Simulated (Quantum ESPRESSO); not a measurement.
# Carriers in HfPbS3 (invented, perovskite type), part 5 of 7

Wanted: the gap, valleys, effective masses and constant-relaxation-time transport of HfPbS3 (invented, perovskite type).

Quantum ESPRESSO 7.5; DFT PBE, scalar-relativistic, plane waves, SG15 norm-conserving pseudopotentials.

So far, gap on the ground-state mesh (eV): step 2 (a first look on a coarse mesh) 0.694; step 3 (relaxing the structure) 0.711. The relaxed cell has a = 4.970 Å (conventional setting).

## (7) Locating the extrema

An extremum need not lie on a mesh point. Small steps around each candidate give slope and curvature, and a Newton step moves towards the true extremum.

bands.in reads:

```
&control
  verbosity = 'high'
   calculation = 'bands'
   prefix = 'x'
   outdir = './tmp'
   pseudo_dir = './pseudo'
/
&system
  nbnd = 40
   ibrav = 0
   nat = 5
   ntyp = 3
   ecutwfc = 60.0
   occupations = 'fixed'
/
&electrons
  diago_full_acc = .true.
  diago_thr_init = 1.0d-9
   conv_thr = 1.0d-12
   mixing_beta = 0.7
   electron_maxstep = 100
/
ATOMIC_SPECIES
 Pb    207.2000  Pb.upf
 Hf    178.4900  Hf.upf
 S      32.0600  S.upf
CELL_PARAMETERS angstrom
     4.970055794    0.000000000    0.000000000
     0.000000000    4.970055794    0.000000000
     0.000000000    0.000000000    4.970055794
ATOMIC_POSITIONS crystal
 Pb     0.000000000   0.000000000   0.000000000
 Hf     0.500000000   0.500000000   0.500000000
 S      0.500000000   0.500000000   0.000000000
 S      0.500000000   0.000000000   0.500000000
 S      0.000000000   0.500000000   0.500000000
K_POINTS crystal
 19
   0.200000000  0.200000000  0.300000000 1
   0.250000000  0.200000000  0.300000000 1
   0.200000000  0.250000000  0.300000000 1
   0.200000000  0.200000000  0.350000000 1
   0.235355339  0.235355339  0.300000000 1
   0.235355339  0.164644661  0.300000000 1
   0.235355339  0.200000000  0.335355339 1
   0.235355339  0.200000000  0.264644661 1
   0.200000000  0.235355339  0.335355339 1
   0.200000000  0.235355339  0.264644661 1
   0.150000000  0.200000000  0.300000000 1
   0.200000000  0.150000000  0.300000000 1
   0.200000000  0.200000000  0.250000000 1
   0.164644661  0.164644661  0.300000000 1
   0.164644661  0.235355339  0.300000000 1
   0.164644661  0.200000000  0.264644661 1
   0.164644661  0.200000000  0.335355339 1
   0.200000000  0.164644661  0.264644661 1
   0.200000000  0.164644661  0.335355339 1
```

Command:

```bash
$ OMP_NUM_THREADS=1 mpirun -n 4 pw.x -nk 4 -in bands.in > bands.out
```

Log:

```text
[banner, memory and clock lines left out]
Program PWSCF v.7.5

     Atomic positions and unit cell read from directory:
     ./tmp/x.save/

     Message from routine setup:
     using ibrav=0 with symmetry is DISCOURAGED, use correct ibrav instead

     G-vector sticks info

     bravais-lattice index     =            0
     lattice parameter (alat)  =       9.3920  a.u.
     unit-cell volume          =     828.4769 (a.u.)^3
     number of atoms/cell      =            5
     number of atomic types    =            3
     number of electrons       =        58.00
     number of Kohn-Sham states=           40
     kinetic-energy cutoff     =      60.0000  Ry
     charge density cutoff     =     240.0000  Ry
     Exchange-correlation= PBE
                           (   1   4   3   4   0   0   0)

     celldm(1)=   9.392044  celldm(2)=   0.000000  celldm(3)=   0.000000
     celldm(4)=   0.000000  celldm(5)=   0.000000  celldm(6)=   0.000000

     crystal axes: (cart. coord. in units of alat)
               a(1) = (   1.000000   0.000000   0.000000 )
               a(2) = (   0.000000   1.000000   0.000000 )
               a(3) = (   0.000000   0.000000   1.000000 )

     reciprocal axes: (cart. coord. in units 2 pi/alat)
               b(1) = (  1.000000  0.000000  0.000000 )
               b(2) = (  0.000000  1.000000  0.000000 )
               b(3) = (  0.000000  0.000000  1.000000 )

     PseudoPot. # 1 for Pb read from file:
     ./pseudo/Pb.upf
     Pseudo is Norm-conserving, Zval = 14.0
     Using radial grid of  602 points,  8 beta functions with:
                l(1) =   0
                l(2) =   0
                l(3) =   1
                l(4) =   1
                l(5) =   2
                l(6) =   2
                l(7) =   3
                l(8) =   3

     PseudoPot. # 2 for Hf read from file:
     ./pseudo/Hf.upf
     Pseudo is Norm-conserving, Zval = 26.0
     Using radial grid of  602 points,  8 beta functions with:
                l(1) =   0
                l(2) =   0
                l(3) =   1
                l(4) =   1
                l(5) =   2
                l(6) =   2
                l(7) =   3
                l(8) =   3

     PseudoPot. # 3 for S  read from file:
     ./pseudo/S.upf
     Pseudo is Norm-conserving, Zval =  6.0
     Using radial grid of  602 points,  4 beta functions with:
                l(1) =   0
                l(2) =   0
                l(3) =   1
                l(4) =   1

     atomic species   valence    mass     pseudopotential
     Pb               14.00   207.20000     Pb( 1.00)
     Hf               26.00   178.49000     Hf( 1.00)
     S                 6.00    32.06000     S ( 1.00)

     48 Sym. Ops., with inversion, found

   Cartesian axes

     site n.     atom                  positions (alat units)
         1        Pb     tau(   1) = (   0.0000000   0.0000000   0.0000000  )
         2        Hf     tau(   2) = (   0.5000000   0.5000000   0.5000000  )
         3        S      tau(   3) = (   0.5000000   0.5000000   0.0000000  )
         4        S      tau(   4) = (   0.5000000   0.0000000   0.5000000  )
         5        S      tau(   5) = (   0.0000000   0.5000000   0.5000000  )

   Crystallographic axes

     site n.     atom                  positions (cryst. coord.)
         1        Pb     tau(   1) = (  0.0000000  0.0000000  0.0000000  )
         2        Hf     tau(   2) = (  0.5000000  0.5000000  0.5000000  )
         3        S      tau(   3) = (  0.5000000  0.5000000  0.0000000  )
         4        S      tau(   4) = (  0.5000000  0.0000000  0.5000000  )
         5        S      tau(   5) = (  0.0000000  0.5000000  0.5000000  )

     number of k points=    19
                       cart. coord. in units 2pi/alat
        k(    1) = (   0.2000000   0.2000000   0.3000000), wk =   0.1052632
        k(    2) = (   0.2500000   0.2000000   0.3000000), wk =   0.1052632
        k(    3) = (   0.2000000   0.2500000   0.3000000), wk =   0.1052632
        k(    4) = (   0.2000000   0.2000000   0.3500000), wk =   0.1052632
        k(    5) = (   0.2353553   0.2353553   0.3000000), wk =   0.1052632
        k(    6) = (   0.2353553   0.1646447   0.3000000), wk =   0.1052632
        [...]

                       cryst. coord.
        k(    1) = (   0.2000000   0.2000000   0.3000000), wk =   0.1052632
        k(    2) = (   0.2500000   0.2000000   0.3000000), wk =   0.1052632
        k(    3) = (   0.2000000   0.2500000   0.3000000), wk =   0.1052632
        k(    4) = (   0.2000000   0.2000000   0.3500000), wk =   0.1052632
        k(    5) = (   0.2353553   0.2353553   0.3000000), wk =   0.1052632
        k(    6) = (   0.2353553   0.1646447   0.3000000), wk =   0.1052632
        [...]

     Dense  grid:    52035 G-vectors     FFT dimensions: (  48,  48,  48)

     Dynamical RAM for                 wfc:       3.97 MB

     Dynamical RAM for     wfc (w. buffer):       3.97 MB

     Dynamical RAM for           str. fact:       2.38 MB

     Dynamical RAM for           local pot:       0.00 MB

     Dynamical RAM for          nlocal pot:       8.73 MB

     Dynamical RAM for                qrad:       8.96 MB

     Dynamical RAM for          rho,v,vnew:       4.91 MB

     Dynamical RAM for           G-vectors:       3.37 MB

     Dynamical RAM for          h,s,v(r/c):       0.29 MB

     Dynamical RAM for          <psi|beta>:       0.05 MB

     Dynamical RAM for                 psi:       7.94 MB

     Dynamical RAM for                hpsi:       7.94 MB

     Dynamical RAM for      wfcinit/wfcrot:       7.97 MB

     The potential is recalculated from file :
     ./tmp/x.save/charge-density

     Starting wfcs are random

     Band Structure Calculation
     Davidson diagonalization with overlap

     Computing kpt #:     1  of     5 on this pool

     Computing kpt #:     2  of     5 on this pool

     Computing kpt #:     3  of     5 on this pool

     Computing kpt #:     4  of     5 on this pool

     Computing kpt #:     5  of     5 on this pool

     ethr =  1.00E-09,  avg # of iterations = 51.2

     End of band structure calculation

          k = 0.2000 0.2000 0.3000 (  6513 PWs)   bands (ev):

   -52.5933 -21.2579 -21.2543 -21.2543  -7.9503  -7.9486  -7.9462  -7.9460
    -7.9449  -2.8491  -2.5092  -2.4953  -2.4810  -2.4468  -2.4464  -2.4464
    -2.3649  -1.8713  -1.8384   1.4786   5.5368   6.0519   6.0597   6.8297
     6.9044   7.4497   8.5299   8.7494   8.9744  10.6319  11.7607  11.9987
    12.4490  12.8836  12.9413  14.8240  15.4859  17.1821  17.2047  17.5127

          k = 0.2500 0.2000 0.3000 (  6506 PWs)   bands (ev):

   -52.5933 -21.2578 -21.2561 -21.2543  -7.9496  -7.9481  -7.9468  -7.9460
    -7.9454  -2.7941  -2.5122  -2.4953  -2.4894  -2.4466  -2.4464  -2.4462
    -2.3423  -1.8527  -1.8246   1.4567   5.4259   5.9792   6.0067   6.7159
     6.7545   7.2931   8.6142   8.7524   9.0698  10.6060  11.8379  11.9724
    12.6324  13.0331  13.0753  15.0231  15.8525  17.3283  17.3822  17.5774

          k = 0.2000 0.2500 0.3000 (  6506 PWs)   bands (ev):

   -52.5933 -21.2578 -21.2561 -21.2543  -7.9496  -7.9481  -7.9468  -7.9460
    -7.9454  -2.7941  -2.5122  -2.4953  -2.4894  -2.4466  -2.4464  -2.4462
    -2.3423  -1.8527  -1.8246   1.4567   5.4259   5.9792   6.0067   6.7159
     6.7545   7.2931   8.6142   8.7524   9.0698  10.6060  11.8379  11.9724
    12.6324  13.0331  13.0753  15.0231  15.8525  17.3283  17.3822  17.5774

          k = 0.2000 0.2000 0.3500 (  6500 PWs)   bands (ev):

   -52.5932 -21.2594 -21.2543 -21.2543  -7.9501  -7.9477  -7.9467  -7.9464
    -7.9449  -2.7844  -2.5240  -2.4953  -2.4807  -2.4468  -2.4463  -2.4462
    -2.3513  -1.8665  -1.8223   1.4563   5.3341   6.0348   6.0760   6.7358
     6.8702   7.3524   8.4533   8.7850   8.9869  10.6982  11.7093  12.0755
    12.5399  13.0159  13.0871  14.8016  15.5869  17.4019  17.5195  17.9984

     [... levels at further points cut ...]
          k = 0.2000 0.1646 0.3354 (  6506 PWs)   bands (ev):

   -52.5933 -21.2590 -21.2543 -21.2532  -7.9507  -7.9481  -7.9465  -7.9459
    -7.9445  -2.8363  -2.5191  -2.4953  -2.4736  -2.4469  -2.4464  -2.4463
    -2.3722  -1.8819  -1.8347   1.4751   5.4399   6.0921   6.1386   6.8322
     6.9820   7.5259   8.3864   8.7429   8.9242  10.7209  11.6880  12.0691
    12.3905  12.8667  12.9429  14.5259  15.4338  17.2449  17.3539  17.8855

     XML data file, pseudopotentials, collected wavefunctions
```

Elapsed: 22 s, on 4 MPI ranks of Intel Xeon Platinum 8259CL at 2.50GHz (Skylake/Cascade Lake), shared host; peak memory 0.09 GiB; 86 s of CPU time.

## (8) Search between mesh points

bands.in reads:

```
&control
  verbosity = 'high'
   calculation = 'bands'
   prefix = 'x'
   outdir = './tmp'
   pseudo_dir = './pseudo'
/
&system
  nbnd = 40
   ibrav = 0
   nat = 5
   ntyp = 3
   ecutwfc = 60.0
   occupations = 'fixed'
/
&electrons
  diago_full_acc = .true.
  diago_thr_init = 1.0d-9
   conv_thr = 1.0d-12
   mixing_beta = 0.7
   electron_maxstep = 100
/
ATOMIC_SPECIES
 Pb    207.2000  Pb.upf
 Hf    178.4900  Hf.upf
 S      32.0600  S.upf
CELL_PARAMETERS angstrom
     4.970055794    0.000000000    0.000000000
     0.000000000    4.970055794    0.000000000
     0.000000000    0.000000000    4.970055794
ATOMIC_POSITIONS crystal
 Pb     0.000000000   0.000000000   0.000000000
 Hf     0.500000000   0.500000000   0.500000000
 S      0.500000000   0.500000000   0.000000000
 S      0.500000000   0.000000000   0.500000000
 S      0.000000000   0.500000000   0.500000000
K_POINTS crystal
 19
   0.241207420  0.241207420  0.252788803 1
   0.257874086  0.241207420  0.252788803 1
   0.241207420  0.257874086  0.252788803 1
   0.241207420  0.241207420  0.269455469 1
   0.252992533  0.252992533  0.252788803 1
   0.252992533  0.229422306  0.252788803 1
   0.252992533  0.241207420  0.264573916 1
   0.252992533  0.241207420  0.241003690 1
   0.241207420  0.252992533  0.264573916 1
   0.241207420  0.252992533  0.241003690 1
   0.224540753  0.241207420  0.252788803 1
   0.241207420  0.224540753  0.252788803 1
   0.241207420  0.241207420  0.236122136 1
   0.229422306  0.229422306  0.252788803 1
   0.229422306  0.252992533  0.252788803 1
   0.229422306  0.241207420  0.241003690 1
   0.229422306  0.241207420  0.264573916 1
   0.241207420  0.229422306  0.241003690 1
   0.241207420  0.229422306  0.264573916 1
```

Log:

```text
[banner, memory and clock lines left out]
Program PWSCF v.7.5

     Atomic positions and unit cell read from directory:
     ./tmp/x.save/

     Message from routine setup:
     using ibrav=0 with symmetry is DISCOURAGED, use correct ibrav instead

     G-vector sticks info

     bravais-lattice index     =            0
     lattice parameter (alat)  =       9.3920  a.u.
     unit-cell volume          =     828.4769 (a.u.)^3
     number of atoms/cell      =            5
     number of atomic types    =            3
     number of electrons       =        58.00
[...]
k = 0.2579 0.2412 0.2528 (  6507 PWs)   bands (ev):

[...]
k = 0.2412 0.2579 0.2528 (  6507 PWs)   bands (ev):

[...]
k = 0.2412 0.2412 0.2695 (  6509 PWs)   bands (ev):

[...]
[... levels at further points cut ...]
          k = 0.2412 0.2294 0.2646 (  6505 PWs)   bands (ev):

[...]
6.7445   7.3019   8.7102   8.7606   9.0525  10.5308  11.8742  11.9200
    12.5637  13.0439  13.0503  15.3076  15.6011  17.1613  17.3011  17.3819

     XML data file, pseudopotentials, collected wavefunctions
```

Wall time 22 s (4 MPI ranks); peak memory 0.09 GiB; 87 s of CPU time.

[end of part 5 of 7]

[Launcher and loader lines and one remark on files are left out of these logs.]

[Logs are printed without paths, hosts, clocks, repeated set-up lines and the standing remarks that a program may print on its own settings, such as how far it seeks lower states.]

[Hosts, paths, dates, database ids (printed as entryN), source tags and the programs' standing remarks are cut or masked in the printed files.]
